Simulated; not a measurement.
# 1 ML Cr on W(110), 1 substrate layers: which magnetic order is lowest, part 2 of 2

A self-consistent run ends on one state, which hangs on the start. Several orders of 1 ML Cr on W(110), 1 substrate layers are therefore started and their energies compared.

Plane-wave spin-polarised DFT; first run at PBE; each input names its own settings.

So far. Step 4 (Run 1 (ferro +)): The run ends non-magnetic by the rule used here (no moment over 0.15 μB; the largest is 0.000).

### 5. Order 2, typed as antiferro q=(1/2,1/2,0) +−

Level of this step: PBE; plane-wave spin-polarised DFT, collinear, PAW, self-consistent single point; PAW set soft_1.

Wavevectors q are in fractions of the reciprocal vectors of the first cell as typed.

Now an order with opposed moments, at the same cutoff and smearing.

This order needs a doubled cell of 4 atoms.

Input file input.yaml:

```yaml
crystal:
  lattice:
    - [3.16469, -4.475548, 0.0]
    - [3.16469, 0.0, 0.0]
    - [0.0, 0.0, 16.126157]
  atoms:
    - { symbol: W, position: [0.0, 0.0, 0.44409572] }
    - { symbol: W, position: [0.5, 0.0, 0.44409572] }
    - { symbol: Cr, position: [0.0, 0.5, 0.55590428], spin: 2.5 }
    - { symbol: Cr, position: [0.5, 0.5, 0.55590428], spin: -2.5 }
magnetization:
  spin_polarized: true
kpoints:
  mp_grid: { grid: [7, 14, 1] }
hamiltonian:
  xc: pbe
  pseudopotentials: { kind: paw, paw: { folder: soft_1 } }
scf:
  occupations: { method: fermi_dirac, width: 0.15 }
checkpoint:
  write: ground.run
  compress: false
  write_wavefunctions: false
  write_every: 100000
```

Launch:

```bash
$ dft run input.yaml --threads 4 --pin off --max-ram 8192MiB --backend cpu --events-out ev --progress --plain --runs-dir out
```

Numbers of over 12 decimals in the logs are rounded to 6 here.

The program printed:

```text
[...]
Crystal: 4 atoms, lattice volume = 228.406 Å³
Basis set: ecut = 420 eV, 4485 PW (Γ)
Bands: 38, of which v1, the nominal top of the filled ones, is band 28 counted from 1 (27 counted from 0)
Symmetry: 4 space group operations
[...]
k-points: 32 of 98
[...]
Starting moments: Σ|m| = 5 μB on 2 of 4 sites
Starting magnetic order: antiferromagnet; a translation exchanges its spin sublattices: spin-degenerate at every k-point
[...]
SCF iter   1: F=—  HF=-27527.480153 eV  |F-HF|=—  |Δ(HF+E_count)|=         —  Δρ=5.43e-2 (↑5.43e-2 ↓5.43e-2)  dr2=3.74e1  dr2_m=1.97e0  M=0.000 μB ∫|m|=2.760 μB  β_m=0.30  ethr=3.10e-3  ⟨swp⟩=8.6  Hψ=5835  notcnv=0
[...]
SCF iter  13: F=-27521.925963 eV  HF=-27521.925963 eV  |F-HF|=9.17e-10  |Δ(HF+E_count)|=   2.42e-7  Δρ=4.96e-7 (↑4.96e-7 ↓4.96e-7)  dr2=1.47e-9  dr2_m=2.33e-10  M=0.000 μB ∫|m|=3.612 μB  ethr=2.62e-11  ⟨swp⟩=1.0  Hψ=3694  notcnv=0
SCF 1 converged in 13 iterations: F = -27521.925963 eV  dr2 = 1.47e-9
[...]
SCF converged after 13 iterations
Magnetization: 0.0000 μB (28.0000 up, 28.0000 down)
Absolute magnetization: 3.6125 μB (∫|ρ↑−ρ↓|, with the PAW one-centre terms)
[...]
Per-site moments (μB) at R_I (Å): [(-0.213844, 0.989551), (0.213844, 0.989551), (1.307811, 0.989551), (-1.307811, 0.989551)]
Free energy (F): -27521.925963 eV
[...]
Internal energy: -27521.589016 eV  (E = F + TS)
E sigma→0 (E₀):  -27521.757489 eV
Entropy (-TS):   -0.336947 eV (-84.237 meV/atom)
Fermi energy:    1.825339 eV
[...]
```

The job ended after 12 s (4 threads of Arm Neoverse V1, shared host; peak memory 0.72 GiB; 46 s of CPU time).

Site moment by atom:

| atom | site moment (μB) |
| --- | --- |
| W1 | -0.21 |
| W2 | 0.21 |
| Cr3 | 1.31 |
| Cr4 | -1.31 |

The run ends antiferromagnetic, with moments up to 1.31 μB, 13.2 meV an atom below the first run in free energy.

### 6. Start 3: antiferro q=(0,1/2,0) +−

A self-consistent run from these starting moments shows which magnetic state they lead to.

The cell is doubled to 4 atoms to hold this order.

This run holds the same structure in another cell (a 5.481 → 2.741 Å, b 3.165 → 5.481 Å, γ 54.7 → 109.5°).

input.yaml, the sections that differ from step 5:

```yaml
crystal:
  lattice:
    - [1.582345, -2.237774, 0.0]
    - [3.16469, 4.475548, 0.0]
    - [0.0, 0.0, 16.126157]
  atoms:
    - { symbol: W, position: [0.0, 0.0, 0.44409572] }
    - { symbol: W, position: [0.0, 0.5, 0.44409572] }
    - { symbol: Cr, position: [0.5, 0.25, 0.55590428], spin: 2.5 }
    - { symbol: Cr, position: [0.5, 0.75, 0.55590428], spin: -2.5 }
kpoints:
  mp_grid: { grid: [14, 7, 1] }
# magnetization, hamiltonian, scf, checkpoint: as in step 5
```

The program printed:

```text
[...]
Crystal: 4 atoms, lattice volume = 228.406 Å³
Basis set: ecut = 420 eV, 4513 PW (Γ)
Bands: 38, of which v1, the nominal top of the filled ones, is band 28 counted from 1 (27 counted from 0)
Symmetry: 2 space group operations
[...]
k-points: 50 of 98
[...]
Starting moments: Σ|m| = 5 μB on 2 of 4 sites
[...]
k-point 0 ↑: bands = [... 24 lower, 1.0141, 1.2255, 1.2994, 1.4759, 1.6462, 2.5950, 2.6179, 2.6294, ... 6 higher]
  k-point 1 ↑: bands = [... 24 lower, 1.1589, 1.2651, 1.2855, 1.3606, 1.3690, 2.5004, 2.6553, 2.6817, ... 6 higher]
  k-point 2 ↑: bands = [... 24 lower, 0.7219, 0.9495, 1.0014, 1.6122, 1.6763, 2.2519, 2.6113, 2.7672, ... 6 higher]
  k-point 49 ↓: bands = [... 24 lower, 0.4965, 0.9851, 1.3945, 1.8573, 2.4056, 2.5275, 3.1800, 3.1875, ... 6 higher]
[key lines of the parts left out:]
SCF converged after 17 iterations
Magnetization: 0.0000 μB (28.0000 up, 28.0000 down)
Free energy (F): -27521.873285 eV
Fermi energy:    1.808486 eV
```

The job ended after 2.2 min (4 threads; peak memory 1.1 GiB; 8.6 min of CPU time).

The site moment vanishes on all atoms.

The run ends non-magnetic by the rule used here (no moment over 0.15 μB; the largest is 0.000).

### 7. Energies of the orders

Lowest of the starts tried; no proof of the ground state; «order kept» is no where a typed moment turned over or fell under 0.15 μB. Ranking, by row:

| typed order | final state | order kept | energy over the lowest (meV an atom) | energy (meV a magnetic atom) | largest moment (μB) | net moment (μB a cell) | atoms |
| --- | --- | --- | --- | --- | --- | --- | --- |
| antiferro q=(1/2,1/2,0) +- | antiferromagnetic | yes | 0 | 0 | 1.308 | 0 | 4 |
| antiferro q=(0,1/2,0) +- | non-magnetic | no | 13.17 | 26.34 | 0 | 0 | 4 |
| ferro + | non-magnetic | no | 13.17 | 26.34 | 0 | 0 | 2 |

### 8. Outcome

```json
{"lowest state found": "antiferromagnetic (typed antiferro q=(1/2,1/2,0) +−)", "largest site moment in that state": "1.31 μB", "net moment a cell in that state": "0 μB", "next state": "non-magnetic, 26.3 meV a magnetic atom higher"}
```

What this shows: Of the runs that finished, the antiferromagnetic state from the start «antiferro q=(1/2,1/2,0) +−» lies lowest, with moments up to 1.31 μB, 26 meV a magnetic atom below the next, a non-magnetic state. That difference is the free energy gained by forming the moments at this smearing; at zero width it is larger. 2 of 3 starts lost or turned typed moments, so their energies belong to the state reached, not the one typed. These are free energies at a smearing of 0.15 eV; extrapolated to zero width the step to the next state is 34.5 meV a magnetic atom.

Caveats: Only free energies at a smearing of 0.15 eV are compared; with states at the Fermi level the differences shift at zero width. Only 2 distinct collinear end states were compared; further patterns, canted and longer-period orders are not in the ranking.

[Logs and program files are shortened in this print: banners, set-up blocks, solver, clock and traceback lines can be left out without a mark of their own.]

[Logs are printed without paths, hosts, clocks, repeated set-up lines and the standing remarks that a program may print on its own settings, such as how far it seeks lower states.]

[Hosts, paths, dates, database ids (printed as entryN), source tags and the programs' standing remarks are cut or masked in the printed files.]

[Where a cell is said to come from a database of computed structures, the database is the Materials Project.]
